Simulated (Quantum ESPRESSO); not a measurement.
# YCrO4: parallel and opposed starts, part 2 of 3

Aim: find out which collinear order of YCrO4 costs least.

Quantum ESPRESSO 7.5; LDA with U = 3.5 eV on Cr d (ortho-atomic projectors); plane waves with GBRV 1.5 LDA potentials, no spin-orbit coupling.

So far, largest spin moment in the atom's sphere (μB): step 2 (run 1 (ferro ++)) 0.777.

### 3. Run 2, typed as antiferro +−

File pw.in:

```
&CONTROL
  calculation = 'scf'
  prefix = 'pwscf'
  outdir = './tmp'
  pseudo_dir = './pseudo'
  disk_io = 'nowf'
/
&SYSTEM
  ibrav = 0
  nat = 12
  ntyp = 4
  ecutwfc = 40
  ecutrho = 280
  nbnd = 64
  occupations = 'smearing'
  smearing = 'fd'
  degauss = 0.00367493
  nspin = 2
  starting_magnetization(1) = 0
  starting_magnetization(2) = 0.2143
  starting_magnetization(3) = -0.2143
  starting_magnetization(4) = 0
/
&ELECTRONS
  conv_thr = 2.4d-08
  electron_maxstep = 150
  mixing_beta = 0.3
/
ATOMIC_SPECIES
Y      88.9058 y_lda_v1.4.uspp.F.UPF
Cr1    51.9961 cr_lda_v1.5.uspp.F.UPF
Cr2    51.9961 cr_lda_v1.5.uspp.F.UPF
O      15.9990 o_lda_v1.2.uspp.F.UPF
CELL_PARAMETERS angstrom
  -3.5560000000    3.5560000000    3.1255000000
   3.5560000000   -3.5560000000    3.1255000000
   3.5560000000    3.5560000000   -3.1255000000
ATOMIC_POSITIONS crystal
Y       0.0000000000    0.0000000000    0.0000000000
Y       0.7500000000    0.2500000000    0.5000000000
Cr1     0.5000000000    0.5000000000    0.0000000000
Cr2     0.2500000000    0.7500000000    0.5000000000
O       0.5140000000    0.3320000000    0.1820000000
O       0.0820000000    0.4000000000    0.3180000000
O       0.1500000000    0.3320000000    0.8180000000
O       0.0820000000    0.7640000000    0.6820000000
O       0.2360000000    0.9180000000    0.3180000000
O       0.6680000000    0.4860000000    0.8180000000
O       0.6000000000    0.9180000000    0.6820000000
O       0.6680000000    0.8500000000    0.1820000000
K_POINTS automatic
4 4 4 0 0 0
HUBBARD {ortho-atomic}
U Cr1-3d 3.5000
U Cr2-3d 3.5000
```

Run with:

```
$ OMP_NUM_THREADS=1 mpirun -n 4 pw.x -nk 4 -in pw.in > pw.out
```

Output:

```text
[banner, memory and clock lines left out]
Program PWSCF v.7.5 starts

     Message from routine setup:
     using ibrav=0 with symmetry is DISCOURAGED, use correct ibrav instead

     bravais-lattice index     =            0
     lattice parameter (alat)  =      11.1892  a.u.
     unit-cell volume          =    1066.8408 (a.u.)^3
     number of atoms/cell      =           12
     number of atomic types    =            4
     number of electrons       =        98.00
     number of Kohn-Sham states=           64
     kinetic-energy cutoff     =      40.0000  Ry
     charge density cutoff     =     280.0000  Ry
     scf convergence threshold =      2.4E-08
     mixing beta               =       0.3000
     number of iterations used =            8  plain     mixing
     Exchange-correlation= SLA  PZ   NOGX NOGC
                           (   1   1   0   0   0   0   0)
     Hubbard projectors: ortho-atomic
     Hubbard parameters of DFT+U (Dudarev formulation) in eV:
     U(Cr1-3d) =  3.5000
     U(Cr2-3d) =  3.5000

     Internal variables: lda_plus_u =T, lda_plus_u_kind = 0

     Internal variables: orbital_resolved =F, hub_pot_fix =F, apply_U = F

     celldm(1)=  11.189193  celldm(2)=   0.000000  celldm(3)=   0.000000
     celldm(4)=   0.000000  celldm(5)=   0.000000  celldm(6)=   0.000000

     crystal axes: (cart. coord. in units of alat)
               a(1) = (  -0.600568   0.600568   0.527861 )
               a(2) = (   0.600568  -0.600568   0.527861 )
               a(3) = (   0.600568   0.600568  -0.527861 )

     reciprocal axes: (cart. coord. in units 2 pi/alat)
               b(1) = ( -0.000000  0.832546  0.947219 )
               b(2) = (  0.832546 -0.000000  0.947219 )
               b(3) = (  0.832546  0.832546  0.000000 )

     PseudoPot. # 1 for Y  read from file:
     y_lda_v1.4.uspp.F.UPF
     Pseudo is Ultrasoft + core correction, Zval = 11.0

     PseudoPot. # 2 for Cr read from file:
     cr_lda_v1.5.uspp.F.UPF
     Pseudo is Ultrasoft + core correction, Zval = 14.0

     PseudoPot. # 3 for Cr read from file:
     cr_lda_v1.5.uspp.F.UPF
     Pseudo is Ultrasoft + core correction, Zval = 14.0

     PseudoPot. # 4 for O  read from file:
     o_lda_v1.2.uspp.F.UPF
     Pseudo is Ultrasoft + core correction, Zval =  6.0

     atomic species   valence    mass     pseudopotential
     Y                11.00    88.90580     Y ( 1.00)
     Cr1              14.00    51.99610     Cr( 1.00)
     Cr2              14.00    51.99610     Cr( 1.00)
     O                 6.00    15.99900     O ( 1.00)

     Starting magnetic structure
     atomic species   magnetization
     Y               0.000
     Cr1             0.214
     Cr2            -0.214
     O               0.000

      8 Sym. Ops. (no inversion) found

   Cartesian axes

     site n.     atom                  positions (alat units)
         1        Y      tau(   1) = (   0.0000000   0.0000000   0.0000000  )
         2        Y      tau(   2) = (   0.0000000   0.6005675   0.2639305  )
         3        Cr1    tau(   3) = (   0.0000000   0.0000000   0.5278610  )
         4        Cr2    tau(   4) = (   0.6005675   0.0000000   0.2639305  )
         5        O      tau(   5) = (  -0.0000000   0.2186066   0.3504997  )
         6        O      tau(   6) = (   0.3819610   0.0000000   0.0865692  )
         7        O      tau(   7) = (   0.6005675   0.3819610  -0.1773613  )
         8        O      tau(   8) = (   0.8191741  -0.0000000   0.0865692  )
         9        O      tau(   9) = (   0.6005675  -0.2186066   0.4412918  )
        10        O      tau(  10) = (   0.3819610   0.6005675   0.1773613  )
        11        O      tau(  11) = (   0.6005675   0.2186066   0.4412918  )
        12        O      tau(  12) = (   0.2186066  -0.0000000   0.7052223  )

     number of k points=    13  Fermi-Dirac smearing, width (Ry)=  0.0037
                       cart. coord. in units 2pi/alat
        k(    1) = (   0.0000000   0.0000000   0.0000000), wk =   0.0156250
        k(    2) = (   0.2081365   0.2081365   0.0000000), wk =   0.0625000
        k(    3) = (  -0.4162729  -0.4162729   0.0000000), wk =   0.0312500
        k(    4) = (   0.2081365  -0.0000000   0.2368048), wk =   0.1250000
        k(    5) = (   0.4162729   0.2081365   0.2368048), wk =   0.2500000
        [... 8 further k-points ...]

     Dense  grid:    84471 G-vectors     FFT dimensions: (  60,  60,  60)

     Smooth grid:    36447 G-vectors     FFT dimensions: (  45,  45,  45)

     Check: negative core charge=   -0.000005
     Generating pointlists ...
     new r_m :   0.1616 (alat units)  1.8077 (a.u.) for type    1
     new r_m :   0.1161 (alat units)  1.2993 (a.u.) for type    2
     new r_m :   0.1161 (alat units)  1.2993 (a.u.) for type    3
     new r_m :   0.1161 (alat units)  1.2993 (a.u.) for type    4

     Initial potential from superposition of free atoms

     starting charge      95.9924, renormalised to      98.0000

     negative rho (up, down):  1.158E-03 1.158E-03

     STARTING HUBBARD OCCUPATIONS:

     =================== HUBBARD OCCUPATIONS ===================
     ------------------------ ATOM    3 ------------------------
     Tr[ns(  3)] (up, down, total) =   3.40000  0.00000  3.40000
     Atomic magnetic moment for atom   3 =   3.40000
     [... lines left out ...]
     ------------------------ ATOM    4 ------------------------
     Tr[ns(  4)] (up, down, total) =   0.00000  3.40000  3.40000
     Atomic magnetic moment for atom   4 =  -3.40000
     [... lines left out ...]
     Number of occupied Hubbard levels =    6.8000

     Atomic wfc used for Hubbard projectors are orthogonalized

     Starting wfcs are   78 randomized atomic wfcs

     Self-consistent Calculation

     iteration #  1     ecut=    40.00 Ry     beta= 0.30
     Davidson diagonalization with overlap
     ethr =  1.00E-02,  avg # of iterations =  2.4

     =================== HUBBARD OCCUPATIONS ===================
     ------------------------ ATOM    3 ------------------------
     Tr[ns(  3)] (up, down, total) =   2.31249  0.82104  3.13353
     Atomic magnetic moment for atom   3 =   1.49145
     [... lines left out ...]
     ------------------------ ATOM    4 ------------------------
     Tr[ns(  4)] (up, down, total) =   0.82111  2.30637  3.12748
     Atomic magnetic moment for atom   4 =  -1.48526
     [... lines left out ...]
     Number of occupied Hubbard levels =    6.2610

     negative rho (up, down):  1.458E-03 1.461E-03

     total energy              =    -794.61014491 Ry
     estimated scf accuracy    <       3.73785334 Ry

     total magnetization       =     0.01 Bohr mag/cell
     absolute magnetization    =     3.77 Bohr mag/cell

     iteration #  2     ecut=    40.00 Ry     beta= 0.30
     Davidson diagonalization with overlap
     ethr =  3.81E-03,  avg # of iterations =  2.0

     negative rho (up, down):  1.279E-03 1.280E-03

     total energy              =    -795.01776860 Ry
     estimated scf accuracy    <       3.14640170 Ry

     total magnetization       =    -0.03 Bohr mag/cell
     absolute magnetization    =     4.00 Bohr mag/cell

     [... further iterations left out ...]

     iteration # 16     ecut=    40.00 Ry     beta= 0.30
     Davidson diagonalization with overlap
     ethr =  3.64E-10,  avg # of iterations =  2.5

     negative rho (up, down):  1.426E-03 1.427E-03

     total energy              =    -795.51590988 Ry
     estimated scf accuracy    <       0.00000005 Ry

     total magnetization       =     0.00 Bohr mag/cell
     absolute magnetization    =     2.43 Bohr mag/cell

     iteration # 17     ecut=    40.00 Ry     beta= 0.30
     Davidson diagonalization with overlap
     ethr =  5.48E-11,  avg # of iterations =  2.8

     negative rho (up, down):  1.426E-03 1.427E-03

     Magnetic moment per site  (integrated on atomic sphere of radius R)
     atom   1 (R=0.162)  charge=  7.3612  magn=  0.0003
     atom   2 (R=0.162)  charge=  7.3612  magn= -0.0003
     atom   3 (R=0.116)  charge=  9.8113  magn=  0.7668
     atom   4 (R=0.116)  charge=  9.8112  magn= -0.7665
     atom   5 (R=0.116)  charge=  4.5979  magn= -0.0045
     atom   6 (R=0.116)  charge=  4.5979  magn=  0.0044
     atom   7 (R=0.116)  charge=  4.5979  magn= -0.0045
     atom   8 (R=0.116)  charge=  4.5979  magn=  0.0044
     atom   9 (R=0.116)  charge=  4.5979  magn=  0.0044
     atom  10 (R=0.116)  charge=  4.5979  magn= -0.0045
     atom  11 (R=0.116)  charge=  4.5979  magn=  0.0044
     atom  12 (R=0.116)  charge=  4.5979  magn= -0.0045

     End of self-consistent calculation

     =================== HUBBARD OCCUPATIONS ===================
     ------------------------ ATOM    3 ------------------------
     Tr[ns(  3)] (up, down, total) =   2.58305  1.60632  4.18938
     Atomic magnetic moment for atom   3 =   0.97673
     [... lines left out ...]
     ------------------------ ATOM    4 ------------------------
     Tr[ns(  4)] (up, down, total) =   1.60649  2.58281  4.18930
     Atomic magnetic moment for atom   4 =  -0.97631
     [... lines left out ...]
     Number of occupied Hubbard levels =    8.3787

     [... lines left out ...]
     the Fermi energy is     8.1371 ev

!    total energy              =    -795.51590991 Ry
     estimated scf accuracy    <       0.00000002 Ry
     smearing contrib. (-TS)   =      -0.00020282 Ry
     internal energy E=F+TS    =    -795.51570709 Ry

     The total energy is F=E-TS. E is the sum of the following terms:
     one-electron contribution =    -395.31732337 Ry
     hartree contribution      =     239.82249848 Ry
     xc contribution           =    -156.29050983 Ry
     ewald contribution        =    -484.25785800 Ry
     Hubbard energy            =       0.52748563 Ry

     total magnetization       =     0.00 Bohr mag/cell
     absolute magnetization    =     2.43 Bohr mag/cell

     convergence has been achieved in  17 iterations
```

Elapsed: 77 s, on 4 MPI ranks of Arm Neoverse V2, shared host; peak memory 0.97 GiB; 5.1 min of CPU time.

Spin moment in the atom's sphere by atom:

```csv
atom,spin moment in the atom's sphere (μB)
Y1,0.000
Y2,0.000
Cr3,0.767
Cr4,-0.766
O5,-0.004
O6,0.004
O7,-0.004
O8,0.004
O9,0.004
O10,-0.004
O11,0.004
O12,-0.004
```

Read from the output:

```yaml
smearing_term_ts: 0.002759 eV
magnetization: 0 μB
absolute_magnetization: 2.425 μB
final_state: antiferromagnetic
```

Spin density in the ac plane of the conventional cell at fractional y = 0.000, with atoms of Y and Cr and O within 0.2 Å of it.

Ten even steps from '0' (-2.2 e/Å³) to '9' (2.2 e/Å³), each cell a mean:
```
55555555555555555555
55555555555555555555
55555555555555555555
55555555555555555555
55555555555555545555
55555555555555555555
75545555555555555456
95555555555555555557
86555555555555555557
95555555544455555556
55555555443455555555
55555555430445555555
55555554431345555555
55555555430445555555
55554455543455445555
55555455544555555555
55555544555544555555
```
Columns run along a (7.1 Å), rows up along c (6.3 Å), edges of the conventional cell, whose origin can differ from the input's. Atoms in or near the plane, at fractional coordinates: Y at (0.00, 0.00), Y at (0.50, 0.75), Cr at (0.00, 0.50), Cr at (0.50, 0.25), O at (0.32, 0.08), O at (0.68, 0.08), O at (0.82, 0.67), O at (0.18, 0.67).

Valence density in the ac plane of the conventional cell at fractional y = 0.000, with atoms of Y and Cr and O within 0.2 Å of it. It is the smooth field of the valence electrons, not physical close to the nuclei.

Values in e/Å³, 9 rows by 16 columns, each cell a mean:
```
 2  2  0  0  0  1  0  0  0  0  1  0  0  0  1  2
 0  0  1  1  0  0  1  2  2  2  0  0  0  1  0  0
 0  1  4  5  2  0  2  2  2  2  1  1  4  5  2  0
 5  2  3  3  1  0  0  1  1  0  0  1  3  4  2  4
11  4  0  0  0  0  0  0  0  0  0  0  0  0  2 11
 2  1  0  0  0  0  0  2  2  1  0  0  0  0  0  2
 0  0  0  0  0  0  2 10 11  4  0  0  0  0  0  0
 1  0  0  1  2  4  2  4  5  2  3  3  1  0  0  1
 2  2  1  1  4  5  2  0  0  1  4  5  2  0  2  2
```
Columns run along a (7.1 Å), rows up along c (6.3 Å), edges of the conventional cell, whose origin can differ from the input's. Atoms in or near the plane, at fractional coordinates: Y at (0.00, 0.00), Y at (0.50, 0.75), Cr at (0.00, 0.50), Cr at (0.50, 0.25), O at (0.32, 0.08), O at (0.68, 0.08), O at (0.82, 0.67), O at (0.18, 0.67).

### 4. Ranking

An order is kept where moments of 0.15 μB or more survive with the typed signs; meshes match where a doubled cell samples the same k points as the first cell.

Orders:

```csv
start,final state,typed order kept,energy over the lowest (meV a seeded atom),largest site moment (μB),net moment (μB a cell of the first run),mesh matched,CPU time (s)
ferro ++,ferromagnetic,yes,0,0.7774,2,yes,302.4
antiferro +-,antiferromagnetic,yes,3.331,0.7668,0,yes,306.6
```

### 5. The lowest state again, with its states saved

File pw.in:

```
&CONTROL
  calculation = 'scf'
  prefix = 'pwscf'
  outdir = './tmp'
  pseudo_dir = './pseudo'
  disk_io = 'low'
/
&SYSTEM
  ibrav = 0
  celldm(1) = 8
  nat = 12
  ntyp = 3
  ecutwfc = 40
  ecutrho = 280
  nbnd = 71
  occupations = 'smearing'
  smearing = 'fd'
  degauss = 0.00367493
  nspin = 2
  starting_magnetization(1) = 0
  starting_magnetization(2) = 0.2143
  starting_magnetization(3) = 0
/
&ELECTRONS
  conv_thr = 2.4d-08
  electron_maxstep = 150
  mixing_beta = 0.3
/
ATOMIC_SPECIES
Y      88.9058 y_lda_v1.4.uspp.F.UPF
Cr     51.9961 cr_lda_v1.5.uspp.F.UPF
O      15.9990 o_lda_v1.2.uspp.F.UPF
CELL_PARAMETERS alat
  -0.8399832623962    0.8399832623962    0.7382923753147
   0.8399832623962   -0.8399832623962    0.7382923753147
   0.8399832623962    0.8399832623962   -0.7382923753147
ATOMIC_POSITIONS crystal
Y       0.0000000000    0.0000000000    0.0000000000
Y       0.7500000000    0.2500000000    0.5000000000
Cr      0.5000000000    0.5000000000    0.0000000000
Cr      0.2500000000    0.7500000000    0.5000000000
O       0.5140000000    0.3320000000    0.1820000000
O       0.0820000000    0.4000000000    0.3180000000
O       0.1500000000    0.3320000000    0.8180000000
O       0.0820000000    0.7640000000    0.6820000000
O       0.2360000000    0.9180000000    0.3180000000
O       0.6680000000    0.4860000000    0.8180000000
O       0.6000000000    0.9180000000    0.6820000000
O       0.6680000000    0.8500000000    0.1820000000
K_POINTS automatic
4 4 4 0 0 0
HUBBARD {ortho-atomic}
U Cr-3d 3.5000
```

Output:

```text
     [... lines left out ...]
Program PWSCF v.7.5 starts
     [... lines left out ...]
     number of atoms/cell      =           12
     [... lines left out ...]
     number of electrons       =        98.00
     number of Kohn-Sham states=           71
     kinetic-energy cutoff     =      40.0000  Ry
     charge density cutoff     =     280.0000  Ry
     scf convergence threshold =      2.4E-08
     [... lines left out ...]
     16 Sym. Ops., with inversion, found ( 8 have fractional translation)
     [... lines left out ...]
     number of k points=    13  Fermi-Dirac smearing, width (Ry)=  0.0037
     [... lines left out ...]
     iteration # 16     ecut=    40.00 Ry     beta= 0.30
     [... lines left out ...]
     Magnetic moment per site  (integrated on atomic sphere of radius R)
     atom   1 (R=0.226)  charge=  7.3614  magn=  0.0122
     atom   2 (R=0.226)  charge=  7.3614  magn=  0.0122
     atom   3 (R=0.162)  charge=  9.8116  magn=  0.7775
     atom   4 (R=0.162)  charge=  9.8116  magn=  0.7775
     atom   5 (R=0.162)  charge=  4.5977  magn= -0.0066
     atom   6 (R=0.162)  charge=  4.5977  magn= -0.0066
     atom   7 (R=0.162)  charge=  4.5977  magn= -0.0066
     atom   8 (R=0.162)  charge=  4.5977  magn= -0.0066
     atom   9 (R=0.162)  charge=  4.5977  magn= -0.0066
     atom  10 (R=0.162)  charge=  4.5977  magn= -0.0066
     atom  11 (R=0.162)  charge=  4.5977  magn= -0.0066
     atom  12 (R=0.162)  charge=  4.5977  magn= -0.0066
     [... lines left out ...]
     Tr[ns(  3)] (up, down, total) =   2.59102  1.59936  4.19038
     [... lines left out ...]
     Tr[ns(  4)] (up, down, total) =   2.59102  1.59936  4.19038
     [... lines left out ...]
     the Fermi energy is     8.1278 ev
!    total energy              =    -795.51639958 Ry
     estimated scf accuracy    <       0.00000001 Ry
     smearing contrib. (-TS)   =      -0.00063811 Ry
     [... lines left out ...]
     total magnetization       =     2.00 Bohr mag/cell
     absolute magnetization    =     2.49 Bohr mag/cell
     convergence has been achieved in  16 iterations
```

Elapsed: 78 s, on 4 MPI ranks; peak memory 0.91 GiB; 5.2 min of CPU time.

This step gave:

- smearing term TS: 0.008682 eV
- magnetization: 2 μB
- absolute magnetization: 2.488 μB
- final state: ferromagnetic
- largest moment: 0.7775 μB

(Continued in part 3 of 3.)

[Logs and program files are shortened in this print: banners, set-up blocks, solver, clock and traceback lines can be left out without a mark of their own.]

[Logs are printed without paths, hosts, clocks, repeated set-up lines and the standing remarks that a program may print on its own settings, such as how far it seeks lower states.]

[Hosts, paths, dates, database ids (printed as entryN), source tags and the programs' standing remarks are cut or masked in the printed files.]

[Where a cell is said to come from a database of computed structures, the database is the Materials Project.]
